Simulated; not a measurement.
## Squeezing and shearing random alloy of the zinc-blende GaP-GaAs line, x = 0.625 (64 atoms)

How stiff is random alloy of the zinc-blende GaP-GaAs line, x = 0.625 (64 atoms), and how do its levels respond to strain?

Method: Kohn-Sham DFT, PBE, PAW (set soft_2), plane waves.

## (1) The starting structure

The cell holds 64 atoms: 32 Ga, 12 P and 20 As. Its edges and angles: a = 11.320 Å, b = 11.320 Å, c = 11.320 Å, α = 90.0°, β = 90.0°, γ = 90.0°. It derives from GaP and GaAs. Zinc-blende GaP-GaAs: 64 atoms, 20 of 32 P sites given to As at random, cell and internal coordinates interpolated linearly between the end members (Vegard's rule); not relaxed, displaced by a Gaussian of 0.02 Å. Lattice constants are starting values near those of PBE.

Limits known from the start: Only the Γ point is sampled.

## (2) Single point at the start

The forces at the start show how far the geometry lies from a minimum of this functional.

input.yaml

```yaml
crystal:
  lattice:
    - [11.32, 0.0, 0.0]
    - [0.0, 11.32, 0.0]
    - [0.0, 0.0, 11.32]
  atoms:
    - { symbol: Ga, position: [0.00287, 0.99892, 0.99907] }
    - { symbol: P, position: [0.1231, 0.12653, 0.12093] }
    - { symbol: Ga, position: [0.00308, 0.24866, 0.25056] }
    - { symbol: As, position: [0.12456, 0.37758, 0.37136] }
    - { symbol: Ga, position: [0.24943, 0.99932, 0.252] }
    - { symbol: As, position: [0.37306, 0.1247, 0.37345] }
    - { symbol: Ga, position: [0.25007, 0.25103, 0.99806] }
    - { symbol: As, position: [0.37702, 0.37659, 0.12589] }
    - { symbol: Ga, position: [0.00159, 0.99879, 0.49978] }
    - { symbol: As, position: [0.12335, 0.12453, 0.62594] }
    - { symbol: Ga, position: [0.99878, 0.2493, 0.74879] }
    - { symbol: P, position: [0.12351, 0.37381, 0.87498] }
    - { symbol: Ga, position: [0.24803, 0.00041, 0.75293] }
    - { symbol: As, position: [0.37631, 0.12466, 0.87343] }
    - { symbol: Ga, position: [0.24868, 0.25299, 0.50009] }
    - { symbol: As, position: [0.37387, 0.37534, 0.62871] }
    - { symbol: Ga, position: [0.00021, 0.50109, 0.00053] }
    - { symbol: P, position: [0.12438, 0.62298, 0.12438] }
    - { symbol: Ga, position: [0.99963, 0.75104, 0.25148] }
    - { symbol: P, position: [0.12665, 0.8755, 0.37656] }
    - { symbol: Ga, position: [0.24867, 0.50221, 0.25091] }
    - { symbol: As, position: [0.37447, 0.62586, 0.37487] }
    - { symbol: Ga, position: [0.252, 0.75269, 0.00386] }
    - { symbol: As, position: [0.37253, 0.87245, 0.12411] }
    - { symbol: Ga, position: [0.00028, 0.50155, 0.50056] }
    - { symbol: As, position: [0.12143, 0.62446, 0.62646] }
    - { symbol: Ga, position: [0.00041, 0.75135, 0.74961] }
    - { symbol: As, position: [0.12465, 0.87533, 0.87572] }
    - { symbol: Ga, position: [0.25035, 0.50021, 0.74882] }
    - { symbol: As, position: [0.37567, 0.62522, 0.877] }
    - { symbol: Ga, position: [0.25212, 0.75033, 0.49934] }
    - { symbol: P, position: [0.37387, 0.87575, 0.62514] }
    - { symbol: Ga, position: [0.49939, 8.0e-05, 0.9989] }
    - { symbol: P, position: [0.62623, 0.12421, 0.12716] }
    - { symbol: Ga, position: [0.50071, 0.25105, 0.24807] }
    - { symbol: As, position: [0.6253, 0.37631, 0.37332] }
    - { symbol: Ga, position: [0.74953, 6.0e-05, 0.24757] }
    - { symbol: As, position: [0.87556, 0.12649, 0.37348] }
    - { symbol: Ga, position: [0.75062, 0.24768, 0.99993] }
    - { symbol: As, position: [0.87215, 0.37698, 0.12572] }
    - { symbol: Ga, position: [0.49996, 0.99863, 0.50225] }
    - { symbol: As, position: [0.62848, 0.12172, 0.62718] }
    - { symbol: Ga, position: [0.50288, 0.2506, 0.74788] }
    - { symbol: As, position: [0.62653, 0.37468, 0.87393] }
    - { symbol: Ga, position: [0.74783, 0.00097, 0.7514] }
    - { symbol: P, position: [0.8739, 0.12592, 0.87298] }
    - { symbol: Ga, position: [0.75142, 0.25008, 0.49967] }
    - { symbol: As, position: [0.87482, 0.37654, 0.62633] }
    - { symbol: Ga, position: [0.50094, 0.50024, 0.00014] }
    - { symbol: As, position: [0.62609, 0.62541, 0.12621] }
    - { symbol: Ga, position: [0.49945, 0.7457, 0.25184] }
    - { symbol: P, position: [0.62886, 0.87578, 0.37482] }
    - { symbol: Ga, position: [0.74976, 0.49979, 0.25003] }
    - { symbol: P, position: [0.87302, 0.62409, 0.37324] }
    - { symbol: Ga, position: [0.75044, 0.74948, 0.00087] }
    - { symbol: P, position: [0.87469, 0.87674, 0.12538] }
    - { symbol: Ga, position: [0.50387, 0.49665, 0.49886] }
    - { symbol: As, position: [0.62659, 0.62947, 0.62456] }
    - { symbol: Ga, position: [0.50008, 0.7496, 0.75235] }
    - { symbol: P, position: [0.62449, 0.8762, 0.87443] }
    - { symbol: Ga, position: [0.74775, 0.50055, 0.75089] }
    - { symbol: P, position: [0.87728, 0.6248, 0.87391] }
    - { symbol: Ga, position: [0.75099, 0.75043, 0.5005] }
    - { symbol: As, position: [0.87487, 0.87705, 0.62565] }
kpoints:
  mp_grid: { grid: [1, 1, 1] }
hamiltonian:
  xc: pbe
scf:
  occupations: { method: fixed }
output:
  forces: true
```

The run is started by

```sh
$ dft run input.yaml --threads 4 --pin off --max-ram 8192MiB --backend cpu --events-out ev --progress --plain --runs-dir out
```

Numbers of over 12 decimals in the logs are rounded to 6 here.

The log of the run:

```text
Engine: dft, aarch64-unknown-linux-gnu
Pseudopotentials: kind: paw
Pseudopotential: Ga, paw, valence charge 13, recommended cutoff 420 eV (normal), Ga.paw
Pseudopotential: P, paw, valence charge 5, recommended cutoff 420 eV (normal), P.paw
Pseudopotential: As, paw, valence charge 15, recommended cutoff 420 eV (normal), As.paw
[... 5 lines on functional and potentials left out ...]
Crystal: 64 atoms, lattice volume = 1450.572 Å³
Basis set: ecut = 420 eV, 28353 PW (Γ), exchange–correlation on 160×160×160 points (8 copies of the dense FFT grid, shifted against one another)
Bands: 466, of which v1, the nominal top of the filled ones, is band 388 counted from 1 (387 counted from 0)
Symmetry: 1 space group operations
Space group: P1 (ITA 1), of the structure as read, at distance tolerance 1.1e-4 Å
k-points: 1
[... 7 lines on functional and potentials left out ...]
Initial density: superposition of atomic densities (neutral atoms: chi_scale 0, normalization atom), corrected by the library's trained network
Initial wavefunctions: pseudopotential atomic-orbital guess
Functional: x = pbe(κ = 0.804, μ = 0.219515), c = pbe(β = 0.066725)
SCF iter   1: F=—  HF=-227264.892432 eV  |F-HF|=—  |Δ(HF+E_count)|=         —  Δρ=1.88e-3  dr2=3.56e-2  ethr=1.77e-3  ⟨swp⟩=5.0  Hψ=1382  notcnv=0  defer=73
preconditioner: auto → Resta (q_TF=auto, 2.458 Å⁻¹)  ε∞=3.7  [insulator: Δε(μ)=0.614 eV  Ē_g=14.170 eV  n_scr=364 (ndim 8)  ℏωp=23.4 eV  f_vac=0.065  ε∞_Penn≈3.7]
SCF iter   2: F=—  HF=-227264.843773 eV  |F-HF|=—  |Δ(HF+E_count)|=   4.87e-2  Δρ=7.43e-4  dr2=7.07e-3  ethr=4.59e-6  ⟨swp⟩=3.0  Hψ=963  notcnv=0  defer=76
SCF iter   3: F=—  HF=-227264.844646 eV  |F-HF|=—  |Δ(HF+E_count)|=   8.73e-4  Δρ=4.60e-4  dr2=1.57e-3  ethr=9.11e-7  ⟨swp⟩=2.0  Hψ=783  notcnv=0  defer=76
SCF iter   4: F=—  HF=-227264.843567 eV  |F-HF|=—  |Δ(HF+E_count)|=   1.08e-3  Δρ=1.46e-4  dr2=2.34e-4  ethr=2.02e-7  ⟨swp⟩=2.0  Hψ=681  notcnv=0  defer=76
SCF iter   5: F=—  HF=-227264.843656 eV  |F-HF|=—  |Δ(HF+E_count)|=   8.92e-5  Δρ=3.46e-5  dr2=2.07e-5  ethr=3.02e-8  ⟨swp⟩=2.0  Hψ=781  notcnv=0  defer=76
SCF iter   6: F=—  HF=-227264.842899 eV  |F-HF|=—  |Δ(HF+E_count)|=   7.57e-4  Δρ=2.50e-5  dr2=6.67e-6  ethr=2.67e-9  ⟨swp⟩=3.0  Hψ=784  notcnv=0  defer=76
SCF iter   7: F=—  HF=-227264.842904 eV  |F-HF|=—  |Δ(HF+E_count)|=   4.66e-6  Δρ=6.46e-6  dr2=6.31e-7  ethr=8.59e-10  ⟨swp⟩=2.0  Hψ=681  notcnv=0  defer=76
SCF iter   8: F=—  HF=-227264.842905 eV  |F-HF|=—  |Δ(HF+E_count)|=   1.09e-6  Δρ=2.59e-6  dr2=1.23e-7  ethr=8.13e-11  ⟨swp⟩=3.0  Hψ=832  notcnv=0  defer=76
SCF iter   9: F=-227264.842905 eV  HF=-227264.842905 eV  |F-HF|=2.15e-9  |Δ(HF+E_count)|=   5.41e-9  Δρ=9.51e-7  dr2=1.03e-8  ethr=1.29e-11  ⟨swp⟩=4.0  Hψ=1534  notcnv=0
SCF 1 converged in 9 iterations: F = -227264.842905 eV  dr2 = 1.03e-8
  greatest PAW one-centre occupation: 0.999 electrons in one spin orbital (limit 2), on the As atom at site 35 (counted from 0), in its partial waves of l = 2
SCF converged after 9 iterations
Free energy (F): -227264.842905 eV
Harris-Foulkes:  -227264.842905 eV  (|F-HF|=2.15e-9)
Internal energy: -227264.842905 eV  (E = F + TS)
E sigma→0 (E₀):  -227264.842905 eV
Fermi energy:    7.318905 eV
--- Per-component energies (eV) ---
  E_band       = -7331.292476
  E_kinetic    = 6599.270475
  E_local      = -112277.813316  (includes V_loc(G=0)·N_el)
  E_nonlocal   = 604.207789
  E_hartree    = 55281.871130
  E_xc         = -4515.429811
  E_vxc        = -4148.515673  (∫ρ·V_xc dr)
  E_paw        = -107215.758212  (= ΣΔE_a)
  E_vpaw       = -8672.161014  (= ΣTr[D̂ρ^β])
  E_aug_tail   = -0.003904  (compensation charges beyond the density's cutoff)
  E_ewald      = -65741.187056
  E_smearing   = -0.000000  (= −TS)
  E_closure    = -0.000000  (closes the sum)
  Σ components = -227264.842905   (vs F -227264.842905, Δ=0.00e0)
--- Forces (eV/Å), atoms counted from 1 ---
  atom   1  Ga    -0.79796793     0.57186595     0.35486097
  atom   2  P      0.30650962    -0.16723790     0.34636879
  atom   3  Ga    -0.05834617    -0.11670823    -0.70008666
  atom   4  As     0.01925638    -0.09555239     0.45640555
  atom   5  Ga    -0.77024695     0.04255111    -0.42028780
  atom   6  As     0.32580375     0.16771193     0.29060979
  atom   7  Ga    -0.51791656     0.03150856     0.08194962
  atom   8  As    -0.35851200    -0.03612339    -0.15470090
  atom   9  Ga     0.10480843    -0.14454096    -0.37587635
  atom  10  As     0.23985824     0.08544001    -0.13810298
  atom  11  Ga    -0.02646941     0.09654249     0.76282777
  atom  12  P      0.08051502     0.14947056    -0.06303891
  atom  13  Ga     0.45712055    -0.28488004    -0.59962106
  atom  14  As     0.00608598     0.20376428     0.06132596
[...]
atom  63  Ga     0.19738944     0.15891269    -0.82313662
  atom  64  As    -0.01013860    -0.12250734     0.00950941
  max |Σ_I F_I| component: 1.64e-6 eV/Å
```

Wall time 23 s (4 threads of Arm Neoverse V1, shared host); peak memory 2 GiB.

Reading the cycles: dr2 is the Hartree energy of the density residual (eV), the measure of convergence; HF is the Harris–Foulkes estimate of the energy, which meets the free energy F at convergence.

The r.m.s. force at the start is 0.34 eV/Å.

## (3) Cell and atoms relaxed

Cell and atoms are freed together, to release stress as well as forces.

input.yaml

```yaml
crystal:
  lattice:
    - [11.32, 0.0, 0.0]
    - [0.0, 11.32, 0.0]
    - [0.0, 0.0, 11.32]
  atoms:
    [... the 64 atom lines of step 2 ...]
kpoints:
  mp_grid: { grid: [1, 1, 1] }
hamiltonian:
  xc: pbe
scf:
  occupations: { method: fixed }
output:
  forces: true
relax:
  f_tol: 0.05
  max_steps: 150
  cell: {}
```

The log of the run:

```text
[...]
Crystal: 64 atoms, lattice volume = 1450.572 Å³
Basis set: ecut = 420 eV, 28353 PW (Γ), exchange–correlation on 160×160×160 points (8 copies of the dense FFT grid, shifted against one another)
Bands: 466, of which v1, the nominal top of the filled ones, is band 388 counted from 1 (387 counted from 0)
Symmetry: 1 space group operations
[...]
k-points: 1
[...]
SCF iter   1: F=—  HF=-227264.892431 eV  |F-HF|=—  |Δ(HF+E_count)|=         —  Δρ=1.88e-3  dr2=3.56e-2  ethr=1.77e-3  ⟨swp⟩=5.0  Hψ=1382  notcnv=0  defer=73
[...]
SCF iter   9: F=-227264.842905 eV  HF=-227264.842905 eV  |F-HF|=2.21e-9  |Δ(HF+E_count)|=   5.38e-9  Δρ=9.51e-7  dr2=1.03e-8  ethr=1.29e-11  ⟨swp⟩=4.0  Hψ=1534  notcnv=0
SCF 1 converged in 9 iterations: F = -227264.842905 eV  dr2 = 1.03e-8
[...]
relax step   1: F+E_penalty+E_count = -227264.84290470 eV  Δ(F+E_penalty+E_count) = +0.000e0 eV  max|allowed force component| = 8.760e-1 eV/Å  Δτ_max = 0.0000 Å  P = +0.142 GPa  Ω = 1450.572 Å³  (9 SCF iters, dr2 threshold 1.00e-7 eV, accepted)
[...]
relax step   2: F+E_penalty+E_count = -227265.73600788 eV  Δ(F+E_penalty+E_count) = -8.931e-1 eV  max|allowed force component| = 1.958e-1 eV/Å  Δτ_max = 0.1000 Å  P = -0.063 GPa  Ω = 1450.634 Å³  energy of the carried Pulay correction = -1.307e-5 eV  (7 SCF iters, dr2 threshold 6.40e-6 eV, accepted)
[...]
relax step   3: F+E_penalty+E_count = -227265.77875094 eV  Δ(F+E_penalty+E_count) = -4.274e-2 eV  max|allowed force component| = 1.488e-2 eV/Å  Δτ_max = 0.0346 Å  P = -0.020 GPa  Ω = 1449.685 Å³  energy of the carried Pulay correction = +1.884e-4 eV  (6 SCF iters, dr2 threshold 2.40e-6 eV, accepted)
[...]
relax step   4: F+E_penalty+E_count = -227265.77875122 eV  Δ(F+E_penalty+E_count) = -2.777e-7 eV  max|allowed force component| = 1.483e-2 eV/Å  Δτ_max = 0.0000 Å  P = -0.020 GPa  Ω = 1449.685 Å³  stress off target by 3.55e-2 GPa  SCF on the basis re-selected at this cell (its energy is not comparable with the rows above)  (6 SCF iters)
basis re-selected at this cell: Δ(F+E_penalty+E_count) = -2.777e-7 eV, ΔP = +0.000 GPa vs the last step (what re-selecting the basis moved, of the pressure what is left beyond the Pulay correction that the steps carried, after the strain that the cell walked since its last selection, [...]
SCF converged after 6 iterations
Free energy (F): -227265.778751 eV
[...]
Internal energy: -227265.778751 eV  (E = F + TS)
E sigma→0 (E₀):  -227265.778751 eV
Fermi energy:    7.321902 eV
[...]
--- Forces (eV/Å), atoms counted from 1 ---
  atom   1  Ga    -0.00273277    -0.00430833     0.00798920
  atom   2  P     -0.00652883     0.00088257     0.00142264
  atom   3  Ga     0.00093124     0.00302729    -0.00996910
  atom   4  As     0.00027779     0.00148939    -0.00358386
  atom   5  Ga     0.00747479     0.00774430    -0.00364137
  atom   6  As    -0.00269435    -0.00740691    -0.00227167
  atom   7  Ga     0.00421178     0.00694472     0.00357823
  atom   8  As    -0.00011858    -0.00558319    -0.00126613
  atom   9  Ga    -0.00352178    -0.00445805    -0.01070857
  atom  10  As    -0.00067295    -0.00427462     0.00746515
  atom  11  Ga    -0.00183233     0.01142076     0.00091563
  atom  12  P     -0.00372671     0.00169571     0.00187031
  atom  13  Ga     0.00759428    -0.00004861    -0.01353872
  atom  14  As    -0.00757587    -0.00738544     0.00125955
[...]
atom  63  Ga     0.00110415     0.00868646     0.00013897
  atom  64  As     0.00277070    -0.00096297    -0.00528806
  max |Σ_I F_I| component: 3.47e-7 eV/Å
--- Stress (GPa, compression-positive) ---
       -0.024794      -0.012796       0.010170
       -0.012796      -0.011570      -0.015636
        0.010170      -0.015636      -0.024499
  P = ⅓ Tr σ = -0.0203 GPa (-0.203 kbar)
--- Relaxed structure (3 steps of the walk, 3 accepted, 1 SCFs on fresh bases) ---
  F+E_penalty+E_count = -227265.77875122 eV   max|allowed force component| = 1.483e-2 eV/Å   (the final SCF, on the basis selected at the relaxed cell)
  cell:  # Å, volume = 1449.6847 Å³
    - [11.318305, 0.00161746, -0.00128079]
    - [0.00161746, 11.316508, 0.00191722]
    - [-0.00128079, 0.00191722, 11.318263]
  atoms:
    - { symbol: Ga, position: [-0.00330928, 1.002593, 1.003818] }
    - { symbol: P, position: [0.122950, 0.123684, 0.123931] }
    - { symbol: Ga, position: [0.00281109, 0.246752, 0.246080] }
    - { symbol: As, position: [0.123923, 0.376322, 0.372822] }
[...]
- { symbol: As, position: [0.874102, 0.874319, 0.625182] }
```

It took 71 s on 4 threads; peak memory 2.1 GiB.

The relaxation converged after 3 steps, with a largest force component of 0.015 eV/Å.

[end of part 1 of 3]

[Logs are printed without paths, hosts, clocks, repeated set-up lines and the standing remarks that a program may print on its own settings, such as how far it seeks lower states.]

[Hosts, paths, dates, database ids (printed as entryN), source tags and the programs' standing remarks are cut or masked in the printed files.]
